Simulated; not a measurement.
## The H-GeGe-H chair bilayer (AA) between two gates

Aim: screening and gap of the neutral H-GeGe-H chair bilayer (AA) between oppositely charged gates.

Program: an electronic-structure code. Level of theory: plane-wave DFT, PBE-D3(BJ), built-in PAW. Results are calculated unless marked as measured.

Most raw output is cut from this account.

## Step 1: Set-up

The cell holds 8 atoms: 4 H and 4 Ge. Cell: a = 3.960 Å, b = 3.960 Å, c = 50.840 Å, α = 90.0°, β = 90.0°, γ = 120.0°. Regions: layer 1: H-GeGe-H chair, 4 atoms (2 H and 2 Ge); layer 2: H-GeGe-H chair, 4 atoms (2 H and 2 Ge). Vacuum lies along c.

## Step 2: Relaxation

The starting cell is a guess, so the in-plane lattice and the atoms are relaxed first, with the slab cut off from its images along the normal.

input.yaml

```yaml
crystal:
  lattice:
    - [3.96, 0.0, 0.0]
    - [-1.98, 3.429460599, 0.0]
    - [0.0, 0.0, 50.8399999975]
  atoms:
    - { symbol: H, position: [0.6666666667, 0.3333333333, 0.4022423289] }
    - { symbol: Ge, position: [0.6666666667, 0.3333333333, 0.4319433517] }
    - { symbol: Ge, position: [0.3333333333, 0.6666666667, 0.4476789929] }
    - { symbol: H, position: [0.3333333333, 0.6666666667, 0.4773800157] }
    - { symbol: H, position: [0.6666666667, 0.3333333333, 0.5226199843] }
    - { symbol: Ge, position: [0.6666666667, 0.3333333333, 0.5523210071] }
    - { symbol: Ge, position: [0.3333333333, 0.6666666667, 0.5680566483] }
    - { symbol: H, position: [0.3333333333, 0.6666666667, 0.5977576711] }
  periodic: [true, true, false]
kpoints:
  mp_grid: { grid: [12, 12, 1] }
hamiltonian:
  xc: pbe
  dispersion: d3bj
scf:
  occupations: { method: fermi_dirac, width: 0.05 }
  convergence: { dr2_threshold: 1.0e-09 }
relax:
  f_tol: 0.004
  max_steps: 90
  cell: {}
output:
  write_potential: true
  write_density: true
  volumetric_format: npy
```

The run is started by

```bash
dft run input.yaml --threads 4 --pin off --max-ram 8192MiB --backend cpu --events-out ev --progress --plain --runs-dir out
```

Wall time 80 s (4 threads of Intel Xeon Platinum 8488C (Sapphire Rapids), shared host); peak memory 1.5 GiB; 5.2 min of CPU time.

The steps of the relaxation:

```csv
step,energy less that of the first step (eV),largest force component (eV/Å),volume (Å³)
1,0.0000,0.7476,690.44
2,-0.0944,0.2133,711.55
3,-0.1218,0.0938,723.04
4,-0.1435,0.1016,725.18
5,-0.1519,0.0550,722.05
6,-0.1507,0.1422,714.92
7,-0.1532,0.0082,721.23
8,-0.1535,0.0175,719.21
9,-0.1536,0.0090,720.66
10,-0.1536,0.0049,720.85
11,-0.1536,0.0000,720.69
12*,-0.1568,0.0008,720.69
```

Relaxation steps marked * repeat the geometry before them on a plane-wave basis chosen anew for their cell, so energy and pressure can jump there. Relaxation step 6 was tried and not accepted.

Forces are held to the 12 operations that the run works with; a distortion that breaks them can't arise in this run.

| cell as run | before | after | change |
| --- | --- | --- | --- |
| a (Å) | 3.960 | 4.046 | +2.2 % |
| b (Å) | 3.960 | 4.046 | +2.2 % |

The atoms that moved most (Å, along periodic axes as changes of fractional coordinates times the final cell, across vacuum about the mean position):

| atom | dx | dy | dz | length |
| --- | --- | --- | --- | --- |
| Ge2 | 0.000 | 0.000 | 0.663 | 0.663 |
| Ge7 | 0.000 | 0.000 | -0.663 | 0.663 |
| H4 | 0.000 | 0.000 | 0.636 | 0.636 |
| H5 | 0.000 | 0.000 | -0.636 | 0.636 |
| H1 | 0.000 | 0.000 | 0.623 | 0.623 |
| H8 | 0.000 | 0.000 | -0.623 | 0.623 |
| Ge6 | 0.000 | 0.000 | -0.599 | 0.599 |
| Ge3 | 0.000 | 0.000 | 0.599 | 0.599 |

The lattice constant a goes from 3.960 to 4.046 Å.

## Step 3: Gated layer, displacement field 0, start network

The slab is cut off from its images along the normal. Two sheets of opposite charge stand for the gates, so the stack stays neutral in a displacement field; barriers ahead of the sheets keep electrons from leaking to them. The uncharged case sets the zero.

The cell differs from the one that the last finished run ended in (c 50.840 → 48.595 Å).

input.yaml

```yaml
crystal:
  lattice:
    - [4.0458114069, 0.0, 0.0]
    - [-2.0229057035, 3.5037754573, 0.0]
    - [0.0, 0.0, 48.5946289032]
  atoms:
    - { symbol: H, position: [0.6666666667, 0.3333333333, 0.4105391985] }
    - { symbol: Ge, position: [0.6666666667, 0.3333333333, 0.4424483047] }
    - { symbol: Ge, position: [0.3333333333, 0.6666666667, 0.457594538] }
    - { symbol: H, position: [0.3333333333, 0.6666666667, 0.4894280727] }
    - { symbol: H, position: [0.6666666667, 0.3333333333, 0.5105719273] }
    - { symbol: Ge, position: [0.6666666667, 0.3333333333, 0.542405462] }
    - { symbol: Ge, position: [0.3333333333, 0.6666666667, 0.5575516953] }
    - { symbol: H, position: [0.3333333333, 0.6666666667, 0.5894608015] }
  periodic: [true, true, false]
  symmetry: { detect: true }
kpoints:
  mp_grid: { grid: [24, 24, 1] }
  band_path:
    path: [[0, 0, 0], [0.5, 0, 0], [0.33333333, 0.33333333, 0], [0, 0, 0]]
    npoints: 16
hamiltonian:
  xc: pbe
  dispersion: d3bj
scf:
  occupations: { method: fermi_dirac, width: 0.02585 }
  convergence: { dr2_threshold: 1.0e-10 }
output:
  forces: true
  eigenvalues: true
  dos: { projected: true, e_range: [-3, 3], de: 0.01 }
  write_potential: true
  write_density: true
  volumetric_format: npy
  elf: true
external_charges:
  - { charge: 0, barrier: 10, axis: 3, height: 32.145, sigma: 0.25 }
  - { charge: 0, barrier: 10, axis: 3, height: 16.45, sigma: 0.25 }
```

Wall time 50 s (4 threads); peak memory 1.9 GiB; 3.3 min of CPU time.

Numbers from this step:

* gap on the k-mesh: 0.9785 eV
* gap along the path: 0.9785 eV
* smallest direct gap along the path: 0.9785 eV
* gap, the smaller of path and mesh: 0.9785 eV
* potential beyond the upper barrier and gate, less the barrier, from the Fermi level: 4.386 eV

Running mean over a fixed 2.6 Å (it still follows the layers) of the planar mean; beyond a gate it holds the 10 eV model barrier. Electron's electrostatic potential energy less the Fermi level against z:

| z (Å) | electron's electrostatic potential energy less the Fermi level (eV) |
| --- | --- |
| 4 | 14.4 |
| 5 | 14.4 |
| 6 | 14.4 |
| 7 | 14.4 |
| 8 | 14.4 |
| 9 | 14.4 |
| 10 | 14.4 |
| 11 | 14.4 |
| 12 | 14.4 |
| 13 | 14.4 |
| 14 | 14.4 |
| 15 | 14.2 |
| 16 | 11.1 |
| 17 | 7.24 |
| 18 | 4.41 |
| 19 | 3.74 |
| 20 | 1.64 |
| 21 | -3.29 |
| 22 | -5.10 |
| 23 | -2.12 |
| 24 | 1.81 |
| 25 | 0.606 |
| 26 | -3.85 |
| 27 | -4.93 |
| 28 | -1.30 |
| 29 | 2.95 |
| 30 | 4.09 |
| 31 | 5.09 |
| 32 | 8.82 |
| 33 | 12.7 |
| 34 | 14.4 |
| 35 | 14.4 |
| 36 | 14.4 |
| 37 | 14.4 |
| 38 | 14.4 |
| 39 | 14.4 |
| 40 | 14.4 |
| 41 | 14.4 |
| 42 | 14.4 |
| 43 | 14.4 |
| 44 | 14.4 |

The density of states by energy, zero at the Fermi level of the run, which the smearing sets inside the gap; read off at these points:

| energy (eV) | density of states (states/eV a cell) |
| --- | --- |
| -3.00 | 3.98 |
| -2.90 | 3.45 |
| -2.80 | 3.24 |
| -2.70 | 3.11 |
| -2.60 | 3.12 |
| -2.50 | 2.41 |
| -2.40 | 2.35 |
| -2.30 | 2.47 |
| -2.20 | 2.53 |
| -2.10 | 3.38 |
| -2.08 | 3.56 |
| -2.00 | 2.88 |
| -1.90 | 2.20 |
| -1.80 | 1.88 |
| -1.70 | 1.68 |
| -1.60 | 1.49 |
| -1.50 | 1.37 |
| -1.40 | 1.27 |
| -1.30 | 1.14 |
| -1.20 | 1.09 |
| -1.10 | 0.978 |
| -1.00 | 0.925 |
| -0.90 | 0.847 |
| -0.80 | 0.841 |
| -0.70 | 0.736 |
| -0.60 | 0.569 |
| -0.50 | 0 |
| -0.40 | 0 |
| -0.30 | 0 |
| -0.20 | 0 |
| -0.10 | 0 |
| 0.00 | 0 |
| 0.10 | 0 |
| 0.20 | 0 |
| 0.30 | 0 |
| 0.40 | 0 |
| 0.50 | 0.00529 |
| 0.60 | 0.0244 |
| 0.70 | 0.0436 |
| 0.80 | 0.0755 |
| 0.90 | 0.109 |
| 1.00 | 0.144 |
| 1.10 | 0.144 |
| 1.20 | 0.160 |
| 1.30 | 0.188 |
| 1.40 | 1.32 |
| 1.47 | 1.90 |
| 1.50 | 1.61 |
| 1.60 | 1.84 |
| 1.70 | 2.03 |
| 1.80 | 2.36 |
| 1.90 | 2.60 |
| 2.00 | 2.51 |
| 2.10 | 2.20 |
| 2.20 | 1.82 |
| 2.30 | 1.65 |
| 2.40 | 1.53 |

Projected DOS per atom over height of the atomic layer and energy from the Fermi level. Layers: H Ge Ge H H Ge Ge H from below.

Ten even steps from '0' (0.000 states/eV) to '9' (0.726 states/eV), each cell a mean:
```
04500540
06700760
07800870
06600660
03300330
00000000
00000000
00000000
00000000
00000000
00000000
00000000
01100110
02200220
03300330
04400440
05500550
07700770
09900990
07700770
18822881
28833882
```
Columns: height of the atomic layer (Å) from 19.9 to 28.6 (not evenly spaced); rows upwards: energy from the Fermi level (eV) from -2.98 to 2.47.

The electronic bands at the labelled points (eV, zero at the Fermi level of the run, which the smearing sets inside the gap):

| point | band 27 | band 28 | band 29 | band 30 | band 31 | band 32 | band 33 | band 34 |
| --- | --- | --- | --- | --- | --- | --- | --- | --- |
| Γ | -0.56 | -0.56 | -0.51 | -0.51 | 0.47 | 0.75 | 3.46 | 3.60 |
| halfway | -3.13 | -2.65 | -1.48 | -1.41 | 1.66 | 1.91 | 3.43 | 4.05 |
| M | -3.45 | -3.20 | -2.08 | -2.02 | 1.35 | 1.43 | 3.11 | 3.50 |
| halfway | -3.56 | -3.23 | -2.98 | -2.95 | 2.84 | 2.98 | 3.45 | 3.61 |
| K | -3.82 | -3.74 | -3.34 | -3.34 | 3.27 | 3.48 | 3.48 | 4.33 |
| halfway | -3.17 | -2.84 | -2.16 | -2.05 | 3.12 | 3.18 | 3.30 | 3.39 |
| Γ | -0.56 | -0.56 | -0.51 | -0.51 | 0.47 | 0.75 | 3.46 | 3.60 |

Valence density in the ca plane at fractional y = 0.333, with atoms of H and Ge within 0.2 Å of it. It is the smooth field of the valence electrons, not physical close to the nuclei.

Ten steps, logarithmic in the rise over the least value, from '0' (0 e/Å³) to '9' (37 e/Å³), each cell a mean:
```
00000000000000000000000111100000000001111000
00000000000000000000111233110000001113321000
00000000000000000001222587310000122237841000
00000000000000000002322698410000133259952000
00000000000000000001222476310000022236741000
00000000000000000000011222110000001112221000
00000000000000000000000011100000000001111000
00000000000000000000000001100000000000110000
00000000000000000000000000100000000000010000
00000000000000000000000000100000000000010000
00000000000000000000000001100000000000110000
```
Columns run along c (16.0 Å, from fractional 0.26 to 0.59 of the cell), rows up along a (4.0 Å). Atoms in or near the plane, at fractional coordinates: H at (0.41, 0.67), Ge at (0.44, 0.67), H at (0.51, 0.67), Ge at (0.54, 0.67).

ELF in the ca plane at fractional y = 0.333, with atoms of H and Ge within 0.2 Å of it. It is the smooth field of the valence electrons, not physical close to the nuclei.

Values in units of 1e-1, 6 rows by 16 columns, each cell a mean:
```
0.0 0.0 0.0 0.0 0.0 2.3 7.9 7.6 3.9 5.4 2.5 1.6 6.0 3.9 5.5 2.0
0.0 0.0 0.0 0.0 0.2 5.9 9.9 9.8 2.8 2.2 2.4 5.3 9.4 1.9 2.8 2.1
0.0 0.0 0.0 0.0 0.2 5.3 9.8 9.7 3.1 2.9 2.5 4.5 9.2 2.3 3.4 2.1
0.0 0.0 0.0 0.0 0.0 1.2 5.7 5.5 3.9 6.1 2.6 0.9 3.9 4.2 6.0 2.1
0.0 0.0 0.0 0.0 0.0 0.0 0.1 0.3 2.7 5.0 3.0 2.0 0.3 3.3 4.7 3.1
0.0 0.0 0.0 0.0 0.0 0.0 0.6 0.8 3.1 5.6 2.8 1.4 0.5 3.7 5.3 2.8
```
Columns run along c (16.0 Å, from fractional 0.26 to 0.59 of the cell), rows up along a (4.0 Å). Atoms in or near the plane, at fractional coordinates: H at (0.41, 0.67), Ge at (0.44, 0.67), H at (0.51, 0.67), Ge at (0.54, 0.67).

Electrostatic potential energy in the ca plane at fractional y = 0.333, with atoms of H and Ge within 0.2 Å of it. With pseudopotentials it is smooth inside the atoms' cores, unlike the true potential.

Values in eV, 6 rows by 16 columns, each cell a mean:
```
 10  10  10   9   1   0   0  -2 -13 -13  -2  -1  -3 -15 -11  -2
 10  10  10   9   1   0  -2 -21 -32 -32  -3  -3 -22 -35 -27  -2
 10  10  10   9   1   0  -1 -13 -28 -28  -3  -2 -14 -32 -24  -2
 10  10  10   9   1   0   0  -1  -8  -8  -2  -1  -2  -9  -7  -2
 10  10  10   9   1   0   0   0  -2  -6  -3  -1  -1  -3  -6  -3
 10  10  10   9   1   0   0  -1  -2  -5  -3  -1  -1  -3  -5  -2
```
Columns run along c (16.0 Å, from fractional 0.26 to 0.59 of the cell; values clipped at the 3rd and 97th percentile), rows up along a (4.0 Å). Atoms in or near the plane, at fractional coordinates: H at (0.41, 0.67), Ge at (0.44, 0.67), H at (0.51, 0.67), Ge at (0.54, 0.67).

The gap, the smaller of path and mesh, is 0.979 eV.

## Step 4: Gated layer, displacement field 0.905 V/nm

input.yaml, as its differences from that of step 3:

```diff
@@ -30,3 +30,2 @@
   eigenvalues: true
-  dos: { projected: true, e_range: [-3, 3], de: 0.01 }
   write_potential: true
@@ -34,5 +33,6 @@
   volumetric_format: npy
-  elf: true
 external_charges:
   - { charge: 0, barrier: 10, axis: 3, height: 32.145, sigma: 0.25 }
+  - { charge: -0.007088, axis: 3, height: 33.645, sigma: 0.5 }
   - { charge: 0, barrier: 10, axis: 3, height: 16.45, sigma: 0.25 }
+  - { charge: 0.007088, axis: 3, height: 14.95, sigma: 0.5 }
```

Run time: 54 s. Hardware: 4 threads; peak memory 1.8 GiB; 3.5 min of CPU time.

This step gave:

| Item | Value |
| --- | --- |
| gap along the path | 0.9340 eV |
| smallest direct gap along the path | 0.9340 eV |
| gap, the smaller of path and mesh | 0.9340 eV |
| potential beyond the upper barrier and gate, less the barrier, from the Fermi level | 4.884 eV |

The electronic bands at the labelled points (eV, zero at the Fermi level of the run, which the smearing sets inside the gap):

```csv
point,band 27,band 28,band 29,band 30,band 31,band 32,band 33,band 34
Γ,-0.60,-0.60,-0.48,-0.48,0.45,0.75,3.41,3.55
halfway,-3.13,-2.66,-1.52,-1.39,1.64,1.91,3.41,4.03
M,-3.47,-3.20,-2.12,-2.00,1.31,1.45,3.09,3.49
halfway,-3.58,-3.23,-3.03,-2.92,2.82,2.97,3.44,3.61
K,-3.86,-3.72,-3.36,-3.32,3.26,3.46,3.47,4.32
halfway,-3.17,-2.85,-2.19,-2.04,3.10,3.14,3.32,3.38
Γ,-0.60,-0.60,-0.48,-0.48,0.45,0.75,3.41,3.55
```

The gap, the smaller of path and mesh, is 0.934 eV.

## Step 5: Gated layer, displacement field 1.81 V/nm

input.yaml, as its differences from that of step 4:

```diff
@@ -35,4 +35,4 @@
   - { charge: 0, barrier: 10, axis: 3, height: 32.145, sigma: 0.25 }
-  - { charge: -0.007088, axis: 3, height: 33.645, sigma: 0.5 }
+  - { charge: -0.014176, axis: 3, height: 33.645, sigma: 0.5 }
   - { charge: 0, barrier: 10, axis: 3, height: 16.45, sigma: 0.25 }
-  - { charge: 0.007088, axis: 3, height: 14.95, sigma: 0.5 }
+  - { charge: 0.014176, axis: 3, height: 14.95, sigma: 0.5 }
```

The job ended after 57 s (4 threads; peak memory 1.8 GiB; 3.7 min of CPU time).

The gap, the smaller of path and mesh, is 0.856 eV.

## Step 6: Gated layer, displacement field 2.71 V/nm

input.yaml, as its differences from that of step 5:

```diff
@@ -35,4 +35,4 @@
   - { charge: 0, barrier: 10, axis: 3, height: 32.145, sigma: 0.25 }
-  - { charge: -0.014176, axis: 3, height: 33.645, sigma: 0.5 }
+  - { charge: -0.021263, axis: 3, height: 33.645, sigma: 0.5 }
   - { charge: 0, barrier: 10, axis: 3, height: 16.45, sigma: 0.25 }
-  - { charge: 0.014176, axis: 3, height: 14.95, sigma: 0.5 }
+  - { charge: 0.021263, axis: 3, height: 14.95, sigma: 0.5 }
```

Run time: 53 s. Hardware: 4 threads; peak memory 1.8 GiB.

Electronic bands along the path, in eV, zero at the Fermi level of the run, which the smearing sets inside the gap:

```csv
point,band 27,band 28,band 29,band 30,band 31,band 32,band 33,band 34
Γ,-0.73,-0.73,-0.40,-0.40,0.37,0.79,3.17,3.42
halfway,-3.09,-2.65,-1.64,-1.31,1.54,1.96,3.31,3.96
M,-3.53,-3.15,-2.25,-1.91,1.20,1.52,3.03,3.46
halfway,-3.63,-3.20,-3.14,-2.84,2.74,2.95,3.42,3.61
K,-3.94,-3.64,-3.38,-3.26,3.21,3.41,3.43,4.32
halfway,-3.14,-2.84,-2.30,-1.96,2.99,3.04,3.35,3.41
Γ,-0.73,-0.73,-0.40,-0.40,0.37,0.79,3.17,3.42
```

The gap, the smaller of path and mesh, is 0.765 eV.

## Step 7: Gated layer, displacement field 3.62 V/nm

input.yaml, as its differences from that of step 6:

```diff
@@ -30,2 +30,3 @@
   eigenvalues: true
+  dos: { projected: true, e_range: [-3, 3], de: 0.01 }
   write_potential: true
@@ -33,6 +34,7 @@
   volumetric_format: npy
+  elf: true
 external_charges:
   - { charge: 0, barrier: 10, axis: 3, height: 32.145, sigma: 0.25 }
-  - { charge: -0.021263, axis: 3, height: 33.645, sigma: 0.5 }
+  - { charge: -0.028351, axis: 3, height: 33.645, sigma: 0.5 }
   - { charge: 0, barrier: 10, axis: 3, height: 16.45, sigma: 0.25 }
-  - { charge: 0.021263, axis: 3, height: 14.95, sigma: 0.5 }
+  - { charge: 0.028351, axis: 3, height: 14.95, sigma: 0.5 }
```

Wall time 61 s (4 threads); peak memory 1.9 GiB; 4 min of CPU time.

Running mean over a fixed 2.6 Å (it still follows the layers) of the planar mean; beyond a gate it holds the 10 eV model barrier. Electron's electrostatic potential energy less the Fermi level against z:

```csv
z (Å),electron's electrostatic potential energy less the Fermi level (eV)
4,12.3
6,12.3
8,12.3
10,12.3
12,12.3
14,12.3
16,9.48
18,3.45
20,1.22
22,-5.35
24,1.73
26,-3.71
28,-1.03
30,4.79
32,10.2
34,16.3
36,16.4
38,16.4
40,16.4
42,16.4
44,16.4
```

The gap, the smaller of path and mesh, is 0.668 eV.

## Step 8: Gated layer, displacement field -1.81 V/nm

input.yaml, as its differences from that of step 7:

```diff
@@ -37,4 +37,4 @@
   - { charge: 0, barrier: 10, axis: 3, height: 32.145, sigma: 0.25 }
-  - { charge: -0.028351, axis: 3, height: 33.645, sigma: 0.5 }
+  - { charge: 0.014176, axis: 3, height: 33.645, sigma: 0.5 }
   - { charge: 0, barrier: 10, axis: 3, height: 16.45, sigma: 0.25 }
-  - { charge: 0.028351, axis: 3, height: 14.95, sigma: 0.5 }
+  - { charge: -0.014176, axis: 3, height: 14.95, sigma: 0.5 }
```

It took 64 s on 4 threads; peak memory 1.9 GiB.

(Part 1 of 2 ends here.)

[Logs are printed without paths, hosts, clocks, repeated set-up lines and the standing remarks that a program may print on its own settings, such as how far it seeks lower states.]

[Hosts, paths, dates, database ids (printed as entryN), source tags and the programs' standing remarks are cut or masked in the printed files.]

[Maps of the electrostatic potential energy from the program leave out the sawtooth potential of an applied field or a dipole correction, so their vacuum need not be flat; planar profiles and work functions include it.]
